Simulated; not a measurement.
**The antimonene monolayer between two gates**

Aim: charge, voltage and capacitance of the antimonene monolayer in a field-effect set-up.

Calculated with an electronic-structure code; plane-wave DFT, PBE-D3(BJ), built-in PAW.

### Step 1. The structure

The cell holds 2 atoms: 2 Sb. Its edges and angles: a = 4.120 Å, b = 4.120 Å, c = 34.250 Å, α = 90.0°, β = 90.0°, γ = 120.0°. Vacuum lies along c.

### Step 2. Relaxation

The starting cell is a guess, so the in-plane lattice and the atoms are relaxed first, with the slab cut off from its images along the normal.

input.yaml

```yaml
crystal:
  lattice:
    - [4.12, 0.0, 0.0]
    - [-2.06, 3.5680246636, 0.0]
    - [0.0, 0.0, 34.249999999]
  atoms:
    - { symbol: Sb, position: [0.6666666667, 0.3333333333, 0.4759124088] }
    - { symbol: Sb, position: [0.3333333333, 0.6666666667, 0.5240875912] }
  periodic: [true, true, false]
kpoints:
  mp_grid: { grid: [12, 12, 1] }
hamiltonian:
  xc: pbe
  dispersion: d3bj
scf:
  occupations: { method: fermi_dirac, width: 0.05 }
  convergence: { dr2_threshold: 1.0e-09 }
relax:
  f_tol: 0.004
  max_steps: 90
  cell: {}
output:
  write_potential: true
  write_density: true
  volumetric_format: npy
```

Run with:

```console
$ dft run input.yaml --threads 4 --pin off --max-ram 12288MiB --backend cpu --events-out ev --progress --plain --runs-dir out
```

Numbers of over 12 decimals in the logs are rounded to 6 here.

What it wrote:

```text
Warning: relax.cell: scf.convergence.dr2_threshold = 1e-9 eV is looser than the 1.47359501995e-10 eV advised for a relaxation that steers and ends on the stress (1e-10 eV for each atom of the cell: 2, times the square of relax.cell.stress_2d_tol = 0.05 N/m over 11.6 Å (the atoms' height at the walk's start and 5 Å past either face), 4.292e-2 GPa, over a crystal's default 0.05). What an SCF threshold leaves in a stress goes as its square root, and in the free energy as the threshold itself, and one threshold admits the most on a small cell: [figures from the program's tests cut] Set scf.convergence.dr2_threshold to 1.47359501995e-10 eV or tighter. [rest of the remark cut]
Engine: dft, aarch64-unknown-linux-gnu
Pseudopotentials: kind: paw
Pseudopotential: Sb, paw, valence charge 15, recommended cutoff 420 eV (normal), Sb.paw
Functional definition: PBE
  parameter kappa = 0.804
  parameter beta = 0.066725
  exchange = pbe_x(kappa = kappa, mu = beta*pi^2/3)
  correlation = pbe_c(beta = beta)
Crystal: 2 atoms, lattice volume = 503.484 Å³
Basis set: ecut = 420 eV, 9751 PW (Γ), exchange–correlation on 60×60×480 points (8 copies of the dense FFT grid, shifted against one another)
Bands: 19, of which v1, the nominal top of the filled ones, is band 15 counted from 1 (14 counted from 0)
Symmetry: 12 space group operations
Space group: P-3m1 (ITA 164), of the structure as read, at distance tolerance 8.0e-5 Å
k-points: 19 of 144
Non-local potential: Sb, projectors of the file, l = 0: 2, l = 1: 2, l = 2: 2, l = 3: 2
PAW form: soft (Blöchl's): semilocal exchange-correlation on the pseudo side does not see the compensation charge
PAW one-centre angular grid: Sb, 590 points (default); XC on 64 Gauss nodes
Initial density: superposition of atomic densities (neutral atoms: chi_scale 0, normalization atom), corrected by the library's trained network
Initial wavefunctions: pseudopotential atomic-orbital guess
Functional: x = pbe(κ = 0.804, μ = 0.219515), c = pbe(β = 0.066725)
SCF iter   1: F=—  HF=-12969.282665 eV  |F-HF|=—  |Δ(HF+E_count)|=         —  Δρ=6.14e-4  dr2=3.29e-3  ethr=1.77e-3  ⟨swp⟩=12.5  Hψ=2884  notcnv=0
preconditioner: auto → Resta (q_TF=auto, 1.705 Å⁻¹)  ε∞=1.4  [insulator: Δε(μ)=1.279 eV  Ē_g=7.827 eV  σ=0.050 eV  W_gap=1.00  n_scr=18 (ndim 8)  ℏωp=5.2 eV  f_vac=0.818  D(μ)=0.00/eV (n_scr^D=0)  ε∞_Penn≈1.4  vacuum switching on, ρ_ref=4.4e-3 e/Å³]
SCF iter   2: F=—  HF=-12969.281672 eV  |F-HF|=—  |Δ(HF+E_count)|=   9.94e-4  Δρ=3.62e-4  dr2=9.95e-4  ethr=1.10e-5  ⟨swp⟩=3.2  Hψ=985  notcnv=0
SCF iter   3: F=—  HF=-12969.282327 eV  |F-HF|=—  |Δ(HF+E_count)|=   6.56e-4  Δρ=1.29e-4  dr2=7.33e-5  ethr=3.32e-6  ⟨swp⟩=2.9  Hψ=772  notcnv=0
SCF iter   4: F=—  HF=-12969.282428 eV  |F-HF|=—  |Δ(HF+E_count)|=   1.01e-4  Δρ=3.73e-5  dr2=6.35e-6  ethr=2.44e-7  ⟨swp⟩=3.0  Hψ=762  notcnv=0
SCF iter   5: F=—  HF=-12969.282437 eV  |F-HF|=—  |Δ(HF+E_count)|=   8.29e-6  Δρ=1.06e-5  dr2=7.08e-7  ethr=2.12e-8  ⟨swp⟩=2.9  Hψ=727  notcnv=0
SCF iter   6: F=—  HF=-12969.282453 eV  |F-HF|=—  |Δ(HF+E_count)|=   1.66e-5  Δρ=2.45e-6  dr2=3.30e-8  ethr=2.36e-9  ⟨swp⟩=3.0  Hψ=733  notcnv=0
SCF iter   7: F=—  HF=-12969.282453 eV  |F-HF|=—  |Δ(HF+E_count)|=   2.86e-8  Δρ=3.61e-7  dr2=1.18e-9  ethr=1.10e-10  ⟨swp⟩=3.0  Hψ=763  notcnv=0
SCF iter   8: F=-12969.282453 eV  HF=-12969.282453 eV  |F-HF|=2.46e-10  |Δ(HF+E_count)|=   1.81e-9  Δρ=7.54e-8  dr2=3.89e-11  ethr=3.33e-12  ⟨swp⟩=10.9  Hψ=2281  notcnv=0
SCF 1 converged in 8 iterations: F = -12969.282453 eV  dr2 = 3.89e-11
  greatest PAW one-centre occupation: 0.996 electrons in one spin orbital (limit 2), on the Sb atom at site 1 (counted from 0), in its partial waves of l = 2
relax step   1: F+E_penalty+E_count = -12969.28245339 eV  Δ(F+E_penalty+E_count) = +0.000e0 eV  max|allowed force component| = 1.606e-1 eV/Å  Δτ_max = 0.0000 Å  P = -0.632 N/m  Ω = 503.484 Å³  fix = [c, alpha, beta]  reactions: c -0.000 N/m  (8 SCF iters, accepted)
Crystal: 2 atoms, lattice volume = 497.962 Å³
Basis set: ecut = 420 eV, 9655 PW (Γ), exchange–correlation on 60×60×480 points (8 copies of the dense FFT grid, shifted against one another)
Initial density: handed on by an earlier stage of this run
Initial wavefunctions: those handed on with the density
iter 1 solved again at ethr=6.00e-6 eV; its pass at ethr=3.10e-3 eV (dr2=1.80e-3 eV) is discarded
SCF iter   1: F=—  HF=-12969.284029 eV  |F-HF|=—  |Δ(HF+E_count)|=         —  Δρ=4.42e-4  dr2=1.57e-3  ethr=6.00e-6  ⟨swp⟩=2.6  Hψ=2652  notcnv=0
preconditioner: auto → Resta (q_TF=auto, 1.708 Å⁻¹)  ε∞=1.4  [insulator: Δε(μ)=1.345 eV  Ē_g=7.950 eV  σ=0.050 eV  W_gap=1.00  n_scr=18 (ndim 8)  ℏωp=5.3 eV  f_vac=0.818  D(μ)=0.00/eV (n_scr^D=0)  ε∞_Penn≈1.4  vacuum switching on, ρ_ref=4.6e-3 e/Å³]
SCF iter   2: F=—  HF=-12969.283579 eV  |F-HF|=—  |Δ(HF+E_count)|=   4.51e-4  Δρ=2.32e-4  dr2=1.92e-4  ethr=5.23e-6  ⟨swp⟩=3.2  Hψ=704  notcnv=0
SCF iter   3: F=—  HF=-12969.283550 eV  |F-HF|=—  |Δ(HF+E_count)|=   2.92e-5  Δρ=5.58e-5  dr2=1.60e-5  ethr=6.40e-7  ⟨swp⟩=2.9  Hψ=693  notcnv=0
SCF iter   4: F=—  HF=-12969.283554 eV  |F-HF|=—  |Δ(HF+E_count)|=   4.11e-6  Δρ=1.16e-5  dr2=5.75e-7  ethr=5.33e-8  ⟨swp⟩=3.8  Hψ=741  notcnv=0
SCF iter   5: F=—  HF=-12969.283571 eV  |F-HF|=—  |Δ(HF+E_count)|=   1.70e-5  Δρ=2.13e-6  dr2=2.16e-8  ethr=1.92e-9  ⟨swp⟩=3.6  Hψ=751  notcnv=0
SCF iter   6: F=—  HF=-12969.283571 eV  |F-HF|=—  |Δ(HF+E_count)|=   1.64e-8  Δρ=5.66e-7  dr2=1.02e-9  ethr=7.20e-11  ⟨swp⟩=2.8  Hψ=710  notcnv=0
SCF iter   7: F=-12969.283571 eV  HF=-12969.283571 eV  |F-HF|=5.46e-12  |Δ(HF+E_count)|=   1.78e-9  Δρ=8.13e-8  dr2=2.57e-11  ethr=3.33e-12  ⟨swp⟩=11.4  Hψ=2411  notcnv=0
SCF 2 converged in 7 iterations: F = -12969.283571 eV  dr2 = 2.57e-11
relax step   2: F+E_penalty+E_count = -12969.28357067 eV  Δ(F+E_penalty+E_count) = -1.117e-3 eV  max|allowed force component| = 2.883e-1 eV/Å  Δτ_max = 0.0208 Å  P = -0.054 N/m  Ω = 497.962 Å³  energy of the carried Pulay correction = +1.332e-4 eV  fix = [c, alpha, beta]  reactions: c -0.000 N/m  (7 SCF iters, accepted)
Crystal: 2 atoms, lattice volume = 494.703 Å³
iter 1 solved again at ethr=3.72e-6 eV; its pass at ethr=3.10e-3 eV (dr2=1.12e-3 eV) is discarded
SCF iter   1: F=—  HF=-12969.289925 eV  |F-HF|=—  |Δ(HF+E_count)|=         —  Δρ=3.46e-4  dr2=1.24e-3  ethr=3.72e-6  ⟨swp⟩=3.0  Hψ=2542  notcnv=0
preconditioner: auto → Resta (q_TF=auto, 1.710 Å⁻¹)  ε∞=1.4  [insulator: Δε(μ)=1.240 eV  Ē_g=7.919 eV  σ=0.050 eV  W_gap=1.00  n_scr=18 (ndim 8)  ℏωp=5.3 eV  f_vac=0.816  D(μ)=0.00/eV (n_scr^D=0)  ε∞_Penn≈1.4  vacuum switching on, ρ_ref=4.5e-3 e/Å³]
SCF iter   2: F=—  HF=-12969.289519 eV  |F-HF|=—  |Δ(HF+E_count)|=   4.06e-4  Δρ=1.84e-4  dr2=9.38e-5  ethr=3.72e-6  ⟨swp⟩=3.9  Hψ=755  notcnv=0
SCF iter   3: F=—  HF=-12969.289500 eV  |F-HF|=—  |Δ(HF+E_count)|=   1.88e-5  Δρ=6.28e-5  dr2=1.21e-5  ethr=3.13e-7  ⟨swp⟩=2.9  Hψ=675  notcnv=0
SCF iter   4: F=—  HF=-12969.289499 eV  |F-HF|=—  |Δ(HF+E_count)|=   1.46e-6  Δρ=8.87e-6  dr2=3.19e-7  ethr=4.04e-8  ⟨swp⟩=2.2  Hψ=464  notcnv=0
SCF iter   5: F=—  HF=-12969.289516 eV  |F-HF|=—  |Δ(HF+E_count)|=   1.68e-5  Δρ=9.59e-7  dr2=1.23e-8  ethr=1.06e-9  ⟨swp⟩=3.1  Hψ=742  notcnv=0
SCF iter   6: F=-12969.289516 eV  HF=-12969.289516 eV  |F-HF|=2.22e-10  |Δ(HF+E_count)|=   1.32e-9  Δρ=3.99e-7  dr2=4.22e-10  ethr=3.33e-12  ⟨swp⟩=12.2  Hψ=2613  notcnv=0
SCF 3 converged in 6 iterations: F = -12969.289516 eV  dr2 = 4.22e-10
relax step   3: F+E_penalty+E_count = -12969.28951572 eV  Δ(F+E_penalty+E_count) = -5.945e-3 eV  max|allowed force component| = 2.878e-2 eV/Å  Δτ_max = 0.0166 Å  P = -0.144 N/m  Ω = 494.703 Å³  energy of the carried Pulay correction = +2.125e-4 eV  fix = [c, alpha, beta]  reactions: c -0.000 N/m  (6 SCF iters, accepted)
[...]
relax step   4: F+E_penalty+E_count = -12969.29024641 eV  Δ(F+E_penalty+E_count) = -7.307e-4 eV  max|allowed force component| = 8.753e-3 eV/Å  Δτ_max = 0.0045 Å  P = -0.042 N/m  Ω = 491.425 Å³  energy of the carried Pulay correction = +2.928e-4 eV  fix = [c, alpha, beta]  reactions: c -0.000 N/m  (6 SCF iters, accepted)
[...]
relax step   5: F+E_penalty+E_count = -12969.29029678 eV  Δ(F+E_penalty+E_count) = -5.036e-5 eV  max|allowed force component| = 7.894e-4 eV/Å  Δτ_max = 0.0002 Å  P = -0.003 N/m  Ω = 490.643 Å³  energy of the carried Pulay correction = +3.120e-4 eV  fix = [c, alpha, beta]  reactions: c -0.000 N/m  (4 SCF iters, accepted)
Initial wavefunctions: pseudopotential atomic-orbital guess (no wavefunctions were taken with the density)
iter 1 solved again at ethr=1.42e-6 eV; its pass at ethr=3.10e-3 eV (dr2=4.25e-4 eV) is discarded
SCF iter   1: F=—  HF=-12969.289949 eV  |F-HF|=—  |Δ(HF+E_count)|=         —  Δρ=8.77e-6  dr2=4.70e-8  ethr=1.42e-6  ⟨swp⟩=4.6  Hψ=4144  notcnv=0
eigensolver tolerance schedule: the retry pair's looser diagonalisation over-reported the residual by 9036.83 of it (diagonalisation noise at an unbounded share of the residual, at the tolerance the schedule requests for it); recorded, not acted on — ethr = c·dr2/N_el stays at c = 1.0e-1
preconditioner: auto → Resta (q_TF=auto, 1.712 Å⁻¹)  ε∞=1.4  [insulator: Δε(μ)=1.175 eV  Ē_g=7.924 eV  σ=0.050 eV  W_gap=1.00  n_scr=18 (ndim 8)  ℏωp=5.3 eV  f_vac=0.816  D(μ)=0.00/eV (n_scr^D=0)  ε∞_Penn≈1.4  vacuum switching on, ρ_ref=4.6e-3 e/Å³]
SCF iter   2: F=—  HF=-12969.289967 eV  |F-HF|=—  |Δ(HF+E_count)|=   1.75e-5  Δρ=4.64e-6  dr2=1.43e-8  ethr=1.57e-10  ⟨swp⟩=5.2  Hψ=1108  notcnv=0
SCF iter   3: F=—  HF=-12969.289967 eV  |F-HF|=—  |Δ(HF+E_count)|=   4.52e-8  Δρ=8.03e-7  dr2=2.47e-9  ethr=4.75e-11  ⟨swp⟩=2.6  Hψ=666  notcnv=0
SCF iter   4: F=-12969.289967 eV  HF=-12969.289967 eV  |F-HF|=1.16e-10  |Δ(HF+E_count)|=  9.24e-10  Δρ=2.46e-7  dr2=1.39e-10  ethr=3.33e-12  ⟨swp⟩=17.5  Hψ=3130  notcnv=0
SCF 6 converged in 4 iterations: F = -12969.289967 eV  dr2 = 1.39e-10
relax step   6: F+E_penalty+E_count = -12969.28996665 eV  Δ(F+E_penalty+E_count) = +3.301e-4 eV  max|allowed force component| = 7.154e-4 eV/Å  Δτ_max = 0.0000 Å  P = -0.002 N/m  Ω = 490.643 Å³  fix = [c, alpha, beta]  reactions: c -0.000 N/m  stress off target by 1.96e-3 N/m on what of the cell is left free  SCF on the basis re-selected at this cell (its energy is not comparable with the rows above)  (4 SCF iters)
basis re-selected at this cell: Δ(F+E_penalty+E_count) = +3.301e-4 eV, ΔP = +0.001 N/m vs the last step (what re-selecting the basis moved, of the pressure what is left beyond the Pulay correction that the steps carried, after the strain that the cell walked since its last selection, with what the two solves' SCF thresholds leave and, on support functions, any second-order correction that the steps lacked; it is no m [...]
SCF converged after 4 iterations
Free energy (F): -12969.289967 eV
Harris-Foulkes:  -12969.289967 eV  (|F-HF|=1.16e-10)
Internal energy: -12969.289966 eV  (E = F + TS)
E sigma→0 (E₀):  -12969.289966 eV
Entropy (-TS):   -0.000001 eV (-0.000 meV/atom)
Fermi energy:    -4.134718 eV
--- Per-component energies (eV) ---
  E_band       = -757.497782
  E_kinetic    = 412.964947
  E_local      = -45684.554787  (includes V_loc(G=0)·N_el)
  E_nonlocal   = 724.320867
  E_hartree    = 22484.778192
  E_xc         = -275.933369
  E_vxc        = -191.066718  (∫ρ·V_xc dr)
  E_paw        = -9150.587544  (= ΣΔE_a)
  E_vpaw       = -988.719344  (= ΣTr[D̂ρ^β])
  E_aug_tail   = -0.000003  (compensation charges beyond the density's cutoff)
  E_ewald      = 18520.195088
  E_disp       = -0.473357  (pairwise vdW)
  E_smearing   = -0.000001  (= −TS)
  E_closure    = -0.000000  (closes the sum)
  Σ components = -12969.289967   (vs F -12969.289967, Δ=0.00e0)
--- Forces (eV/Å), atoms counted from 1 ---
  atom   1  Sb     0.00000000     0.00000000     0.00071537
  atom   2  Sb    -0.00000000    -0.00000000    -0.00071537
  max |Σ_I F_I| component: 9.25e-18 eV/Å
--- 2D stress c σ (N/m, compression-positive) ---
       -0.001957      -0.000000       0.000000
       -0.000000      -0.001957       0.000000
        0.000000       0.000000      -0.000000
  P = ½ c Tr σ = -0.0020 N/m
--- Band table (eV; the first three rows and the last of 19) ---
  k-point 0: bands = [... 11 lower, -11.1811, -5.5094, -4.6929, -4.6929, -3.0280, -1.9088, -1.9088, -0.5437]
  k-point 1: bands = [... 11 lower, -11.1709, -5.4736, -5.4405, -4.8716, -2.5622, -1.9873, -1.7413, -0.4340]
  k-point 2: bands = [... 11 lower, -11.1739, -6.5631, -5.3956, -5.2661, -2.9512, -1.4250, -1.3765, -0.1789]
  k-point 18: bands = [... 11 lower, -13.2789, -8.3764, -6.6493, -6.6493, -3.3739, -1.2021, -1.2021, 1.8355]
  the weakly bound empty levels are not read free of the cell's end (no_gap_told)
--- Relaxed structure (5 steps of the walk, 5 accepted, 1 SCFs on fresh bases) ---
  F+E_penalty+E_count = -12969.28996665 eV   max|allowed force component| = 7.154e-4 eV/Å   (the final SCF, on the basis selected at the relaxed cell)
  cell:  # Å, volume = 490.6427 Å³
    - [4.067121, 0, 0]
    - [-2.033560, 3.522230, 0]
    - [0, 0, 34.249999999]
  atoms:
    - { symbol: Sb, position: [0.666667, 0.333333, 0.475898] }
    - { symbol: Sb, position: [0.333333, 0.666667, 0.524102] }
```

It took 14 s on 4 threads of Arm Neoverse V2, shared host; peak memory 0.82 GiB.

Relaxation path:

```csv
step,energy less that of the first step (eV),largest force component (eV/Å),volume (Å³)
1,0.0000,0.1606,503.48
2,-0.0011,0.2883,497.96
3,-0.0071,0.0288,494.70
4,-0.0078,0.0088,491.43
5,-0.0078,0.0008,490.64
6*,-0.0075,0.0007,490.64
```

Relaxation steps marked * repeat the geometry before them on a plane-wave basis chosen anew for their cell, so energy and pressure can jump there.

The run keeps the 12 symmetry operations that it works with, so distortions that break them were not tested.

```csv
cell as run,before,after,change
a (Å),4.120,4.067,-1.3 %
b (Å),4.120,4.067,-1.3 %
```

Final coordinates:

```xyz
2
Lattice="4.0671 0.0000 0.0000 -2.0336 3.5222 0.0000 0.0000 0.0000 34.2500" Properties=species:S:1:pos:R:3
Sb    2.0336    1.1741   16.2995
Sb    0.0000    2.3482   17.9505
```

The lattice constant a goes from 4.120 to 4.067 Å.

(Part 1 of 4 ends here.)

[Logs are printed without paths, hosts, clocks, repeated set-up lines and the standing remarks that a program may print on its own settings, such as how far it seeks lower states.]

[Hosts, paths, dates, database ids (printed as entryN), source tags and the programs' standing remarks are cut or masked in the printed files.]

[Maps of the electrostatic potential energy from the program leave out the sawtooth potential of an applied field or a dipole correction, so their vacuum need not be flat; planar profiles and work functions include it.]
